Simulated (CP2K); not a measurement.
# NEXAFS of vinylpyrazine from linear-response TDDFT, part 2 of 2

Wanted: line positions and strengths at the C K edge of vinylpyrazine.

CP2K 2026.2; core excitations of vinylpyrazine by linear-response TDDFT with core-valence separation.

So far. Step 2 (Geometry): The optimisation converged. Bond lengths (Å): C1–C2 1.343, C2–C3 1.469, C3–C4 1.412, C3–N8 1.355, C4–N5 1.339, N5–C6 1.346, C6–C7 1.397, C7–N8 1.340, C–H 1.089 to 1.093.

### 4. GW2X correction, C K edge

Level of this step: core excitations by linear-response TDDFT with core-valence separation, all-electron GAPW, PBEh(45%), GW2X correction of the core level (CP2K).

Changed: GW2X switched on. The orbitals of the earlier run with this functional and basis are copied in, so most of the SCF is skipped.

Contents of run.inp:

```
&GLOBAL
  PROJECT mol
  RUN_TYPE ENERGY
  PRINT_LEVEL LOW
  PREFERRED_DIAG_LIBRARY SCALAPACK
&END GLOBAL
&FORCE_EVAL
  &DFT
    BASIS_SET_FILE_NAME EMSL_BASIS_SETS
    POTENTIAL_FILE_NAME POTENTIAL
    AUTO_BASIS RI_XAS MEDIUM
    CHARGE 0
    &MGRID
      CUTOFF 300
      REL_CUTOFF 50
      NGRIDS 5
    &END MGRID
    &QS
      METHOD GAPW
    &END QS
    &POISSON
      PERIODIC NONE
      PSOLVER WAVELET
    &END POISSON
    &SCF
      SCF_GUESS RESTART
      EPS_SCF 1.0E-07
      MAX_SCF 60
    &END SCF
    &XC
      &XC_FUNCTIONAL
        &HYB_GGA_XC_PBEH
          _BETA 0.45
        &END HYB_GGA_XC_PBEH
      &END XC_FUNCTIONAL
      &HF
        FRACTION 0.45
        &MEMORY
          MAX_MEMORY 4800
        &END MEMORY
      &END HF
    &END XC
    &XAS_TDP
      &DONOR_STATES
        DEFINE_EXCITED BY_INDEX
        ATOM_LIST 1 2 3 4 6 7
        STATE_TYPES 1s 1s 1s 1s 1s 1s
        N_SEARCH 8
        LOCALIZE
      &END DONOR_STATES
      TAMM_DANCOFF T
      N_EXCITED 30
      GRID C 150 200
      &KERNEL
        RI_REGION 3
        &XC_FUNCTIONAL
          &HYB_GGA_XC_PBEH
            _BETA 0.45
          &END HYB_GGA_XC_PBEH
        &END XC_FUNCTIONAL
        &EXACT_EXCHANGE
          FRACTION 0.45
        &END EXACT_EXCHANGE
      &END KERNEL
      &GW2X
      &END GW2X
    &END XAS_TDP
    &LOCALIZE
    &END LOCALIZE
  &END DFT
  &SUBSYS
    &CELL
      ABC 16 16 16
      PERIODIC NONE
    &END CELL
    &TOPOLOGY
      &CENTER_COORDINATES
      &END CENTER_COORDINATES
    &END TOPOLOGY
    &COORD
      C    -2.675230   -0.306680   -0.208727
      C    -1.651403    0.134293    0.540678
      C    -0.218238    0.090722    0.219450
      C     0.314376   -0.447342   -0.972494
      N     1.625937   -0.476788   -1.240091
      C     2.428610    0.045731   -0.293980
      C     1.919352    0.581856    0.891066
      N     0.607297    0.611425    1.159247
      H    -2.544202   -0.768226   -1.187632
      H    -3.698640   -0.214816    0.153324
      H    -1.852586    0.584981    1.515273
      H    -0.340904   -0.867292   -1.738926
      H     3.502666    0.033677   -0.490214
      H     2.582965    0.998456    1.653025
    &END COORD
    &KIND C
      BASIS_SET aug-cc-pVDZ
      POTENTIAL ALL
    &END KIND
    &KIND N
      BASIS_SET aug-cc-pVDZ
      POTENTIAL ALL
    &END KIND
    &KIND H
      BASIS_SET aug-cc-pVDZ
      POTENTIAL ALL
    &END KIND
  &END SUBSYS
&END FORCE_EVAL
```

Run with:

```
$ OMP_NUM_THREADS=2 cp2k.psmp -i run.inp -o run.out
```

Numbers of over 12 decimals in the logs are rounded to 6 here.

Output:

```text
 [... SCF ...]
 Total energy:                                              -341.379896
 [...]
  # Start of calculations for donor state of type 1s for atom   4 of kind C
    The following localized MO(s) have been associated with the donor state(s)
    based on the overlap with the components of a minimal STO basis:
                                             Spin   MO index     overlap(sum)
                                                1          4          0.98427
    The next best overlap for spin 1 is 0.00000 for MO with index    1
    Mulliken population analysis retricted to the associated MO(s) yields:
                                                  Spin  MO index     charge
                                                     1         4      0.983
    - GW2X correction for donor MO with spin  1 and MO index    4:
                             iteration                convergence (eV)
                                     1                       11.137352
                                     2                        2.286975
                                     3                        0.035487
                                     4                        0.000007
      Final GW2X shift for this donor MO (eV):   5.641987
    Calculations done:
    First singlet XAS excitation energy (eV):                287.103594
    Ionization potentials for XPS (GW2X):                    293.046499
  # Start of calculations for donor state of type 1s for atom   7 of kind C
    The following localized MO(s) have been associated with the donor state(s)
    based on the overlap with the components of a minimal STO basis:
                                             Spin   MO index     overlap(sum)
                                                1          5          0.99140
    The next best overlap for spin 1 is 0.00000 for MO with index    1
    Mulliken population analysis retricted to the associated MO(s) yields:
                                                  Spin  MO index     charge
                                                     1         5      0.991
    - GW2X correction for donor MO with spin  1 and MO index    5:
                             iteration                convergence (eV)
[...]
Final GW2X shift for this donor MO (eV):   5.665717
    Calculations done:
    First singlet XAS excitation energy (eV):                287.295139
    Ionization potentials for XPS (GW2X):                    293.015035
  # Computing the RI 3-center Exchange integrals for batch    2(/   3) of 2 atoms of kind: C
  # Start of calculations for donor state of type 1s for atom   3 of kind C
    The following localized MO(s) have been associated with the donor state(s)
    based on the overlap with the components of a minimal STO basis:
                                             Spin   MO index     overlap(sum)
[...]
The following localized MO(s) have been associated with the donor state(s)
    based on the overlap with the components of a minimal STO basis:
                                             Spin   MO index     overlap(sum)
[...]
The next best overlap for spin 1 is 0.00000 for MO with index    1
    Mulliken population analysis retricted to the associated MO(s) yields:
                                                  Spin  MO index     charge
[...]
- GW2X correction for donor MO with spin  1 and MO index    6:
                             iteration                convergence (eV)
[...]
Final GW2X shift for this donor MO (eV):   5.576324
    Calculations done:
    First singlet XAS excitation energy (eV):                287.081553
    Ionization potentials for XPS (GW2X):                    292.901365
  # Computing the RI 3-center Exchange integrals for batch    3(/   3) of 2 atoms of kind: C
  # Start of calculations for donor state of type 1s for atom   1 of kind C
    The following localized MO(s) have been associated with the donor state(s)
    based on the overlap with the components of a minimal STO basis:
                                             Spin   MO index     overlap(sum)
[...]
The next best overlap for spin 1 is 0.00000 for MO with index    1
    Mulliken population analysis retricted to the associated MO(s) yields:
                                                  Spin  MO index     charge
[...]
- GW2X correction for donor MO with spin  1 and MO index    8:
                             iteration                convergence (eV)
[...]
Final GW2X shift for this donor MO (eV):   5.947468
    Calculations done:
    First singlet XAS excitation energy (eV):                286.424627
    Ionization potentials for XPS (GW2X):                    292.320115
  # Start of calculations for donor state of type 1s for atom   2 of kind C
    The following localized MO(s) have been associated with the donor state(s)
    based on the overlap with the components of a minimal STO basis:
                                             Spin   MO index     overlap(sum)
                                                1          7          0.98401
    The next best overlap for spin 1 is 0.00000 for MO with index    1
    Mulliken population analysis retricted to the associated MO(s) yields:
                                                  Spin  MO index     charge
                                                     1         7      0.983
    - GW2X correction for donor MO with spin  1 and MO index    7:
                             iteration                convergence (eV)
[...]
3                        0.023382
                                     4                        0.000003
      Final GW2X shift for this donor MO (eV):   5.923795
    Calculations done:
    First singlet XAS excitation energy (eV):                286.800155
    Ionization potentials for XPS (GW2X):                    292.428595
  !===========================================================================!
  !     End of TDDFPT driven X-rays absorption spectroscopy calculations      !
  !===========================================================================!
 ENERGY| Total FORCE_EVAL ( QS ) energy [hartree]           -339.587997
```

Elapsed: 62 s, on 2 threads of Arm Neoverse V2, shared host; peak memory 4 GiB; 1.8 min of CPU time.

The closing ENERGY line (-339.588 Ha) differs from the SCF total energy (-341.380 Ha); it is printed after the GW2X step and isn't used here.

Against PBEh(45%) in aug-cc-pVDZ, the leading lines move by +5.95 eV (C1, to 286.43), +5.92 eV (C2, to 286.80), +5.42 eV (C3, to 287.16), +5.64 eV (C4, to 287.10), +5.58 eV (C6, to 287.08) and +5.67 eV (C7, to 287.30).

```
atom  GW2X shift (eV)  core ionisation energy (eV)  leading line (eV)  term value (eV)
  C1             5.95                       292.32             286.43             5.89
  C2             5.92                       292.43             286.80             5.63
  C3             5.42                       293.06             287.16             5.90
  C4             5.64                       293.05             287.10             5.95
  C6             5.58                       292.90             287.08             5.82
  C7             5.67                       293.02             287.30             5.72
```

### 5. Another basis, C K edge

Changed: basis from aug-cc-pVDZ to pc-2.

Contents of run.inp:

```
&GLOBAL
  PROJECT mol
  RUN_TYPE ENERGY
  PRINT_LEVEL LOW
  PREFERRED_DIAG_LIBRARY SCALAPACK
&END GLOBAL
&FORCE_EVAL
  &DFT
    BASIS_SET_FILE_NAME EMSL_BASIS_SETS
    POTENTIAL_FILE_NAME POTENTIAL
    AUTO_BASIS RI_XAS MEDIUM
    CHARGE 0
    &MGRID
      CUTOFF 300
      REL_CUTOFF 50
      NGRIDS 5
    &END MGRID
    &QS
      METHOD GAPW
    &END QS
    &POISSON
      PERIODIC NONE
      PSOLVER WAVELET
    &END POISSON
    &SCF
      SCF_GUESS ATOMIC
      EPS_SCF 1.0E-07
      MAX_SCF 60
    &END SCF
    &XC
      &XC_FUNCTIONAL
        &HYB_GGA_XC_PBEH
          _BETA 0.45
        &END HYB_GGA_XC_PBEH
      &END XC_FUNCTIONAL
      &HF
        FRACTION 0.45
        &MEMORY
          MAX_MEMORY 4800
        &END MEMORY
      &END HF
    &END XC
    &XAS_TDP
      &DONOR_STATES
        DEFINE_EXCITED BY_INDEX
        ATOM_LIST 1 2 3 4 6 7
        STATE_TYPES 1s 1s 1s 1s 1s 1s
        N_SEARCH 8
        LOCALIZE
      &END DONOR_STATES
      TAMM_DANCOFF T
      N_EXCITED 30
      GRID C 150 200
      &KERNEL
        RI_REGION 3
        &XC_FUNCTIONAL
          &HYB_GGA_XC_PBEH
            _BETA 0.45
          &END HYB_GGA_XC_PBEH
        &END XC_FUNCTIONAL
        &EXACT_EXCHANGE
          FRACTION 0.45
        &END EXACT_EXCHANGE
      &END KERNEL
    &END XAS_TDP
    &LOCALIZE
    &END LOCALIZE
  &END DFT
  &SUBSYS
    &CELL
      ABC 16 16 16
      PERIODIC NONE
    &END CELL
    &TOPOLOGY
      &CENTER_COORDINATES
      &END CENTER_COORDINATES
    &END TOPOLOGY
    &COORD
      C    -2.675230   -0.306680   -0.208727
      C    -1.651403    0.134293    0.540678
      C    -0.218238    0.090722    0.219450
      C     0.314376   -0.447342   -0.972494
      N     1.625937   -0.476788   -1.240091
      C     2.428610    0.045731   -0.293980
      C     1.919352    0.581856    0.891066
      N     0.607297    0.611425    1.159247
      H    -2.544202   -0.768226   -1.187632
      H    -3.698640   -0.214816    0.153324
      H    -1.852586    0.584981    1.515273
      H    -0.340904   -0.867292   -1.738926
      H     3.502666    0.033677   -0.490214
      H     2.582965    0.998456    1.653025
    &END COORD
    &KIND C
      BASIS_SET pc-2
      POTENTIAL ALL
    &END KIND
    &KIND N
      BASIS_SET pc-2
      POTENTIAL ALL
    &END KIND
    &KIND H
      BASIS_SET pc-2
      POTENTIAL ALL
    &END KIND
  &END SUBSYS
&END FORCE_EVAL
```

Output:

```text
 [... SCF ...]
 Total energy:                                              -341.454841
 [...]
  # Start of calculations for donor state of type 1s for atom   4 of kind C
    The following localized MO(s) have been associated with the donor state(s)
    based on the overlap with the components of a minimal STO basis:
                                             Spin   MO index     overlap(sum)
                                                1          4          0.99853
[...]
Mulliken population analysis retricted to the associated MO(s) yields:
                                                  Spin  MO index     charge
                                                     1         7      0.999
    Calculations done:
    First singlet XAS excitation energy (eV):                280.567219
  !===========================================================================!
  !     End of TDDFPT driven X-rays absorption spectroscopy calculations      !
  !===========================================================================!
 ENERGY| Total FORCE_EVAL ( QS ) energy [hartree]           -341.454841
```

Wall time 3.5 min (2 threads); peak memory 6.1 GiB.

Against PBEh(45%) in aug-cc-pVDZ, the leading lines move by -0.32 eV (C1, to 280.16), -0.31 eV (C2, to 280.57), -0.29 eV (C3, to 281.45), -0.27 eV (C4, to 281.19), -0.27 eV (C6, to 281.23) and -0.28 eV (C7, to 281.35); the strength of C1's goes from 0.0485 to 0.0510. The next line of C1 over the strength cut lies 4.25 eV higher, against 3.89.

| atom | energy (eV) | states | strength, one atom |
| --- | --- | --- | --- |
| C1 (bonded to C and 2 H) | 280.16 | 1 | 0.0510 |
|  | 284.41 | 1 | 0.0090 |
|  | 284.74 | 1 | 0.0280 |
|  | 285.05 | 1 | 0.0032 |
| C2 (bonded to 2 C and H) | 280.57 | 1 | 0.0432 |
|  | 283.12 | 1 | 0.0045 |
|  | 284.17 | 1 | 0.0133 |
|  | 284.76 | 1 | 0.0188 |
| C3 (bonded to 2 C and N) | 281.45 | 1 | 0.0496 |
|  | 285.47 | 1 | 0.0136 |
|  | 287.12 | 1 | 0.0022 |
|  | 287.93 | 1 | 0.0063 |
| C4 (bonded to C, N and H) | 281.19 | 1 | 0.0556 |
|  | 285.58 | 1 | 0.0196 |
|  | 287.06 | 1 | 0.0017 |
|  | 287.70 | 1 | 0.0062 |
| C6 (bonded to C, N and H) | 281.23 | 1 | 0.0533 |
|  | 282.99 | 1 | 0.0021 |
|  | 285.39 | 1 | 0.0196 |
|  | 286.04 | 1 | 0.0070 |
| C7 (bonded to C, N and H) | 281.35 | 1 | 0.0549 |
|  | 282.83 | 1 | 0.0022 |
|  | 285.39 | 1 | 0.0199 |
|  | 286.05 | 1 | 0.0062 |

### 6. The C K edge level by level

```
           level  exact exchange (%)  C1 (eV)  C2 (eV)  C3 (eV)  C4 (eV)  C6 (eV)  C7 (eV)
       PBEh(45%)                  45   280.48   280.88   281.74   281.46   281.50   281.63
PBEh(45%) + GW2X                  45   286.43   286.80   287.16   287.10   287.08   287.30
```

Leading lines.

### 7. Summary of results

```
C 1s ionisation energy, PBEh(45%) + GW2X  : C1 292.32, C2 292.43, C3 293.06, C4 293.05, C6 292.90 and C7 293.02 eV
C K edge, leading lines, PBEh(45%) + GW2X : C1 286.43 eV, C2 286.80 eV, C3 287.16 eV, C4 287.10 eV, C6 287.08 eV and C7 287.30 eV
```

**Reading.** At PBEh(45%) + GW2X the leading lines run from C1 (bonded to C and 2 H) to C7 (bonded to C, N and H) over 0.87 eV. Lines are vertical, at one geometry, with no vibrational structure. GW2X ionisation energies and lines can be off by 1 to 2 eV either way, and a good line position may hide errors that cancel. These values hold no scalar relativity, about 0.1 eV for C 1s. Rydberg lines, and the discretised continuum above threshold, depend on the basis and the box.

[Banner, clock and machine lines of the logs are left out without a mark of their own.]

[Logs are printed without paths, hosts, clocks, repeated set-up lines and the standing remarks that a program may print on its own settings, such as how far it seeks lower states.]

[Hosts, paths, dates, database ids (printed as entryN), source tags and the programs' standing remarks are cut or masked in the printed files.]
